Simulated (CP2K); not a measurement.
# Near-edge X-ray absorption of silicon tetrafluoride by TDDFT

Aim: the absorption lines of gas-phase silicon tetrafluoride (Si L₂,₃ and F K edges), atom by atom, and how they depend on functional, basis and the core-level correction.

Main program and level: CP2K 2026.2; linear-response TDDFT with core-valence separation, all-electron GAPW.

### 1. Set-up

Bond lengths: F1–Si2 1.602 Å, Si2–F3 1.602 Å, Si2–F4 1.602 Å, Si2–F5 1.602 Å. Angles: F1–Si2–F3 109.5°, F1–Si2–F4 109.5°, F1–Si2–F5 109.5°, F3–Si2–F4 109.5°, F3–Si2–F5 109.5°, F4–Si2–F5 109.5°.

### 2. Relaxing the start structure

The start structure is a rough guess, built from the bonding pattern.

File run.inp:

```
&GLOBAL
  PROJECT mol
  RUN_TYPE GEO_OPT
  PRINT_LEVEL LOW
  PREFERRED_DIAG_LIBRARY SCALAPACK
&END GLOBAL
&MOTION
  &GEO_OPT
    OPTIMIZER BFGS
    MAX_ITER 60
    MAX_FORCE 6.0E-4
    MAX_DR 6.0E-3
    RMS_DR 3.0E-3
  &END GEO_OPT
&END MOTION
&FORCE_EVAL
  &DFT
    BASIS_SET_FILE_NAME BASIS_MOLOPT_UZH
    POTENTIAL_FILE_NAME POTENTIAL_UZH
    CHARGE 0
    &MGRID
      CUTOFF 320
      REL_CUTOFF 40
    &END MGRID
    &SCF
      EPS_SCF 1.0E-6
      MAX_SCF 60
    &END SCF
    &XC
      &XC_FUNCTIONAL PBE
      &END XC_FUNCTIONAL
    &END XC
  &END DFT
  &SUBSYS
    &CELL
      ABC 10 10 10
      PERIODIC XYZ
    &END CELL
    &TOPOLOGY
      &CENTER_COORDINATES
      &END CENTER_COORDINATES
    &END TOPOLOGY
    &COORD
      F     1.570200   -0.165400    0.269500
      Si   -0.000000   -0.000000    0.000000
      F    -0.317200    1.520400   -0.391400
      F    -0.813000   -0.391400    1.323400
      F    -0.439900   -0.963500   -1.201400
    &END COORD
    &KIND F
      BASIS_SET TZV2P-MOLOPT-PBE-GTH-q7
      POTENTIAL GTH-PBE-q7
    &END KIND
    &KIND Si
      BASIS_SET TZV2P-MOLOPT-PBE-GTH-q4
      POTENTIAL GTH-PBE-q4
    &END KIND
  &END SUBSYS
&END FORCE_EVAL
```

Command:

```sh
OMP_NUM_THREADS=2 cp2k.psmp -i run.inp -o run.out
```

Numbers of over 12 decimals in the logs are rounded to 6 here.

Output:

```text
 [... set-up and first SCF ...]
    12 DIIS/Diag.  0.40E-05    0.4     0.00000094      -101.1658213141 -2.25E-12
  *** SCF run converged in    12 steps ***
  Electronic density on regular grids:        -32.0000011963       -0.0000011963
  Core density on regular grids:               31.9999999989       -0.0000000011
  Total charge density on r-space grids:       -0.0000011974
  Total charge density g-space grids:          -0.0000011974
  Overlap energy of the core charge distribution:               2.34282e-08
[...]
Total charge density on r-space grids:        0.0000036657
  Total charge density g-space grids:           0.0000036657
  Overlap energy of the core charge distribution:               5.07246e-08
  Self energy of the core charge distribution:               -267.671514
  Core Hamiltonian energy:                                     75.063499
  Hartree energy:                                             111.480824
  Exchange-correlation energy:                                -20.042136
  Total energy:                                              -101.169327
 ENERGY| Total FORCE_EVAL ( QS ) energy [hartree]           -101.169327
```

Wall time 83 s (2 threads of Arm Neoverse V1, shared host); peak memory 0.58 GiB.

The optimisation converged. Bond lengths (Å): F1–Si2 1.571, Si2–F3 1.569, Si2–F4 1.571, Si2–F5 1.572.

### 3. Si L₂,₃ edge, PBEh(45%), aug-pc-1

One atom of each bonding pattern is excited: Si2 (bonded to 4 F).

File run.inp:

```
&GLOBAL
  PROJECT mol
  RUN_TYPE ENERGY
  PRINT_LEVEL LOW
  PREFERRED_DIAG_LIBRARY SCALAPACK
&END GLOBAL
&FORCE_EVAL
  &DFT
    BASIS_SET_FILE_NAME EMSL_BASIS_SETS
    POTENTIAL_FILE_NAME POTENTIAL
    AUTO_BASIS RI_XAS MEDIUM
    CHARGE 0
    &MGRID
      CUTOFF 300
      REL_CUTOFF 50
      NGRIDS 5
    &END MGRID
    &QS
      METHOD GAPW
    &END QS
    &POISSON
      PERIODIC NONE
      PSOLVER WAVELET
    &END POISSON
    &SCF
      SCF_GUESS ATOMIC
      EPS_SCF 1.0E-07
      MAX_SCF 60
    &END SCF
    &RELATIVISTIC
      METHOD ZORA
      ZORA_TYPE MP
      TRANSFORMATION ATOM
    &END RELATIVISTIC
    &XC
      &XC_FUNCTIONAL
        &HYB_GGA_XC_PBEH
          _BETA 0.45
        &END HYB_GGA_XC_PBEH
      &END XC_FUNCTIONAL
      &HF
        FRACTION 0.45
        &MEMORY
          MAX_MEMORY 3000
        &END MEMORY
      &END HF
    &END XC
    &XAS_TDP
      &DONOR_STATES
        DEFINE_EXCITED BY_INDEX
        ATOM_LIST 2
        STATE_TYPES 2p
        N_SEARCH 9
        LOCALIZE
      &END DONOR_STATES
      TAMM_DANCOFF T
      N_EXCITED 16
      EXCITATIONS RCS_SINGLET
      EXCITATIONS RCS_TRIPLET
      SOC
      GRID Si 150 200
      &KERNEL
        RI_REGION 3
        &XC_FUNCTIONAL
          &HYB_GGA_XC_PBEH
            _BETA 0.45
          &END HYB_GGA_XC_PBEH
        &END XC_FUNCTIONAL
        &EXACT_EXCHANGE
          FRACTION 0.45
        &END EXACT_EXCHANGE
      &END KERNEL
    &END XAS_TDP
    &LOCALIZE
    &END LOCALIZE
  &END DFT
  &SUBSYS
    &CELL
      ABC 11 11 11
      PERIODIC NONE
    &END CELL
    &TOPOLOGY
      &CENTER_COORDINATES
      &END CENTER_COORDINATES
    &END TOPOLOGY
    &COORD
      F     1.543668   -0.169501    0.231007
      Si   -0.000713   -0.003869   -0.001915
      F    -0.309720    1.499591   -0.327640
      F    -0.793579   -0.398860    1.294954
      F    -0.439655   -0.927362   -1.196406
    &END COORD
    &KIND F
      BASIS_SET aug-pc-1
      POTENTIAL ALL
    &END KIND
    &KIND Si
      BASIS_SET aug-pc-1
      POTENTIAL ALL
    &END KIND
  &END SUBSYS
&END FORCE_EVAL
```

Output:

```text
[banner, memory and clock lines left out]
 [... set-up lines ...]
 [... banner ...]
 TOTAL NUMBERS AND MAXIMUM NUMBERS
  Total number of            - Atomic kinds:                                   2
                             - Atoms:                                          5
                             - Shell sets:                                    40
                             - Shells:                                        47
                             - Primitive Cartesian functions:                 83
                             - Cartesian basis functions:                    129
                             - Spherical basis functions:                    119
  Maximum angular momentum of the orbital basis functions:                     2
 SCF PARAMETERS         Density guess:                                    ATOMIC
                        max_scf:                                              60
                        max_scf_history:                                       0
                        max_diis:                                              4
                        eps_scf:                                        1.00E-07
                        eps_scf_history:                                0.00E+00
                        eps_diis:                                       1.00E-01
                        eps_eigval:                                     1.00E-05
                        level_shift [a.u.]:                             0.000000
                        Mixing method:                           DIRECT_P_MIXING
                        No outer SCF
 Extrapolation method: initial_guess
 Number of electrons:                                                         50
 Number of occupied orbitals:                                                 25
 Number of molecular orbitals:                                                25
 Number of orbital functions:                                                119
 Number of independent orbital functions:                                    119
 SCF WAVEFUNCTION OPTIMIZATION
  Step     Update method      Time    Convergence         Total energy    Change
     1 P_Mix/Diag. 0.40E+00    5.0     0.79349029      -690.3693777046 -6.90E+02
     2 P_Mix/Diag. 0.40E+00    1.2     0.50955011      -690.1281050581  2.41E-01
     3 P_Mix/Diag. 0.40E+00    1.2     0.32620219      -690.0176083483  1.10E-01
     4 P_Mix/Diag. 0.40E+00    1.2     0.20838621      -689.9666676879  5.09E-02
     5 P_Mix/Diag. 0.40E+00    1.3     0.13285396      -689.9419228870  2.47E-02
     6 P_Mix/Diag. 0.40E+00    1.3     0.08460725      -689.9292571717  1.27E-02
     7 DIIS/Diag.  0.21E-02    1.3     0.05945371      -689.9224761317  6.78E-03
     8 DIIS/Diag.  0.96E-04    1.2     0.00016544      -689.9135459237  8.93E-03
     9 DIIS/Diag.  0.31E-04    1.2     0.00029251      -689.9135459578 -3.41E-08
    10 DIIS/Diag.  0.27E-04    1.3     0.00015673      -689.9135459586 -8.13E-10
    11 DIIS/Diag.  0.47E-05    1.2     0.00002350      -689.9135459613 -2.71E-09
    12 DIIS/Diag.  0.11E-05    1.2     0.00000032      -689.9135459614 -6.63E-11
    13 DIIS/Diag.  0.33E-06    1.2     0.00000009      -689.9135459614 -6.82E-13
  *** SCF run converged in    13 steps ***
  Electronic density on regular grids:        -30.6772411528       19.3227588472
  Core density on regular grids:               50.0000000000        0.0000000000
  Hard and soft densities (Lebedev):         -101.7116170699      -82.3888637020
  Total Rho_soft + Rho1_hard - Rho1_soft      -49.9999945207
  Total charge density (r-space):               0.0000054793
  Total Rho_soft + Rho0_soft (g-space):         0.0000050697
  Overlap energy of the core charge distribution:               2.59295e-07
  Self energy of the core charge distribution:               -543.913966
  Core Hamiltonian energy:                                   -181.303493
  Hartree energy:                                              67.245429
  Exchange-correlation energy:                                -10.220990
  Hartree-Fock Exchange energy:                               -27.358158
  GAPW| Exc from hard and soft atomic rho1:                   -24.946611
  GAPW| local Eh = 1 center integrals:                         30.584243
  Total energy:                                              -689.913546
  !===========================================================================!
  !                              XAS TDP                                      !
  !    Starting TDDFPT driven X-rays absorption spectroscopy calculations     !
  !===========================================================================!
  # Create and initialize the XAS_TDP environment
 LOCALIZE| The spread relative to a set of orbitals is computed
 LOCALIZE| Orbitals to be localized: Those with index between          1 and        9
 LOCALIZE| Spread defined by the Berry phase operator
 LOCALIZE| Optimal unitary transformation generated by Jacobi algorithm
  XAS_TDP| Reference calculation: Restricted Closed-Shell Kohn-Sham
  XAS_TDP| Tamm-Dancoff Approximation (TDA): On
  XAS_TDP| Transition Dipole Representation: VELOCITY
  XAS_TDP| EPS_PGF_XAS: 1.0E-05 (= EPS_PGF_ORB)
  XAS_TDP| EPS_FILTER: 1.0E-10
  XAS_TDP| Radial Grid(s) Info: Kind,  na,  nr
                                  Si, 150, 200
  XAS_TDP| RI Region's Radius:  3.00 Ang
  XAS_TDP| XC Kernel Functional(s) used for the kernel:
 [... set-up lines ...]
  XAS_TDP| Exact Exchange Kernel: Yes
  EXACT_EXCHANGE| Scale: 0.450
  EXACT_EXCHANGE| Potential : Coulomb
  EXACT_EXCHANGE| EPS_SCREENING: 1.0E-08
  XAS_TDP| Overlap matrix occupation:  1.00
  # Localizing core orbitals for better identification
    Spread Functional     sum_in -w_i ln(|z_in|^2)    sum_in w_i(1-|z_in|^2)
                          sum_in w_i(1-|z_in|^2)/n
    Initial Spread (Berry) :                 1.7088161823        1.6999679705
                                             0.1888853301
    Localization by iterative Jacobi rotation
    Localization  for spin   1 converged in    483 iterations
    Spread Functional     sum_in -w_i ln(|z_in|^2)    sum_in w_i(1-|z_in|^2)
                          sum_in w_i(1-|z_in|^2)/n
    Total Spread (Berry) :                   1.3560932991        1.3507149399
                                             0.1500794378
  # Diagonalize localized MOs wrt the KS matrix in the subspace of each excited
    atom for better donor state identification.
  # Assign the relevant subset of the    9  lowest energy MOs to excited atoms
                    Associated    Associated        Distance to   MO spread (Ang^2)
  Spin  MO index    atom index     atom kind    MO center (Ang)   -w_i ln(|z_ij|^2)
     1         1             2            Si          1.706E-07           4.680E-03
     1         6             2            Si          6.554E-05           1.074E-01
     1         7             2            Si          1.605E-04           1.016E-01
     1         8             2            Si          1.465E-04           1.017E-01
     1         9             2            Si          1.361E-04           1.016E-01
  # Integrating the xc kernel on the atomic grids ...
      Excited atom, natoms in RI_REGION:
                 2                    5
  # Computing the RI 3-center Coulomb integrals ...
  # Computing the RI 3-center Exchange integrals for batch    1(/   1) of 1 atoms of kind: Si
  # Start of calculations for donor state of type 2p for atom   2 of kind Si
    The following localized MO(s) have been associated with the donor state(s)
    based on the overlap with the components of a minimal STO basis:
                                             Spin   MO index     overlap(sum)
                                                1          7          1.66973
                                                1          8          1.65688
                                                1          9          1.38171
    The next best overlap for spin 1 is 0.00032 for MO with index    6
    Mulliken population analysis retricted to the associated MO(s) yields:
                                                  Spin  MO index     charge
                                                     1         7      0.998
                                                     1         8      0.998
                                                     1         9      0.998
    Calculations done:
    First singlet XAS excitation energy (eV):                104.966732
    First triplet XAS excitation energy (eV):                104.599541
    First SOC XAS excitation energy (eV):                    104.403479
  !===========================================================================!
  !     End of TDDFPT driven X-rays absorption spectroscopy calculations      !
  !===========================================================================!
 ENERGY| Total FORCE_EVAL ( QS ) energy [hartree]           -689.913546
```

Run time: 28 s. Hardware: 2 threads; peak memory 1.2 GiB; 48 s of CPU time.

119 basis functions. The leading line of an atom is its first one with 35 % of the strongest within 2.5 eV of its lowest line over the strength cut. The first lines with a strength over 0.0003, states within 0.01 eV together:

| atom | energy (eV) | states | strength, one atom |
| --- | --- | --- | --- |
| Si2 (bonded to 4 F) | 104.59 | 3 | 0.0179 |
|  | 105.17 | 3 | 0.0317 |
|  | 106.84 | 2 | 0.0005 |
|  | 106.88 | 2 | 0.0024 |
|  | 106.89 | 1 | 0.0009 |
|  | 106.92 | 1 | 0.0008 |
|  | 107.00 | 1 | 0.0003 |

Broadened with Gaussians of full width 0.5 eV, alike atoms added (oscillator strength per eV; rows of zeros left out):

| E (eV) | sum |
| --- | --- |
| 104.00 | 0.001 |
| 104.25 | 0.009 |
| 104.50 | 0.031 |
| 104.75 | 0.034 |
| 105.00 | 0.048 |
| 105.25 | 0.056 |
| 105.50 | 0.019 |
| 105.75 | 0.002 |
| 106.50 | 0.002 |
| 106.75 | 0.012 |
| 107.00 | 0.021 |
| 107.25 | 0.018 |
| 107.50 | 0.018 |
| 107.75 | 0.012 |
| 108.00 | 0.015 |
| 108.25 | 0.046 |
| 108.50 | 0.047 |
| 108.75 | 0.040 |
| 109.00 | 0.041 |
| 109.25 | 0.014 |
| 109.50 | 0.001 |
| 110.25 | 0.001 |
| 110.50 | 0.001 |
| 110.75 | 0.001 |
| 111.25 | 0.001 |
| 111.50 | 0.008 |
| 111.75 | 0.016 |
| 112.00 | 0.012 |
| 112.25 | 0.011 |

### 4. GW2X correction, Si L₂,₃ edge

Changed: GW2X switched on. The orbitals of the earlier run with this functional and basis are copied in, so most of the SCF is skipped.

run.inp: that of step 3 with these lines changed.

```diff
@@ -25,3 +25,3 @@
     &SCF
-      SCF_GUESS ATOMIC
+      SCF_GUESS RESTART
       EPS_SCF 1.0E-07
@@ -72,2 +72,4 @@
       &END KERNEL
+      &GW2X
+      &END GW2X
     &END XAS_TDP
```

Output:

```text
 [... SCF ...]
 Total energy:                                              -689.913546
 [...]
  # Start of calculations for donor state of type 2p for atom   2 of kind Si
    The following localized MO(s) have been associated with the donor state(s)
    based on the overlap with the components of a minimal STO basis:
                                             Spin   MO index     overlap(sum)
                                                1          7          1.66973
                                                1          8          1.65688
                                                1          9          1.38171
    The next best overlap for spin 1 is 0.00032 for MO with index    6
    Mulliken population analysis retricted to the associated MO(s) yields:
                                                  Spin  MO index     charge
                                                     1         7      0.998
                                                     1         8      0.998
                                                     1         9      0.998
    - GW2X correction for donor MO with spin  1 and MO index    7:
                             iteration                convergence (eV)
                                     1                        5.582246
                                     2                        0.296109
                                     3                        0.008998
      Final GW2X shift for this donor MO (eV):   4.684404
    - GW2X correction for donor MO with spin  1 and MO index    8:
                             iteration                convergence (eV)
                                     1                        5.597180
[...]
Final GW2X shift for this donor MO (eV):   4.686005
    - GW2X correction for donor MO with spin  1 and MO index    9:
                             iteration                convergence (eV)
[...]
3                        0.032897
                                     4                        0.001277
      Final GW2X shift for this donor MO (eV):   4.688372
    Calculations done:
    First singlet XAS excitation energy (eV):                109.651158
    First triplet XAS excitation energy (eV):                109.283981
    First SOC XAS excitation energy (eV):                    109.088633
    Ionization potentials for XPS (GW2X + SOC):              113.825856
                                                             113.233735
                                                             113.234326
  !===========================================================================!
  !     End of TDDFPT driven X-rays absorption spectroscopy calculations      !
  !===========================================================================!
 ENERGY| Total FORCE_EVAL ( QS ) energy [hartree]           -688.183693
```

Wall time 14 s (2 threads); peak memory 1.2 GiB.

The closing ENERGY line (-688.184 Ha) differs from the SCF total energy (-689.914 Ha); it is printed after the GW2X step and isn't used here.

The lowest line over the strength cut lies at 109.28 eV, against 104.59 eV (PBEh(45%), aug-pc-1).

Core ionisation energies at this level: Si2 113.23/113.23/113.83 eV; the 2p½ level lies 0.59 eV above the 2p3/2 pair.

(Part 1 of 2 ends here.)

[Banner, clock and machine lines of the logs are left out without a mark of their own.]

[Logs are printed without paths, hosts, clocks, repeated set-up lines and the standing remarks that a program may print on its own settings, such as how far it seeks lower states.]

[Hosts, paths, dates, database ids (printed as entryN), source tags and the programs' standing remarks are cut or masked in the printed files.]
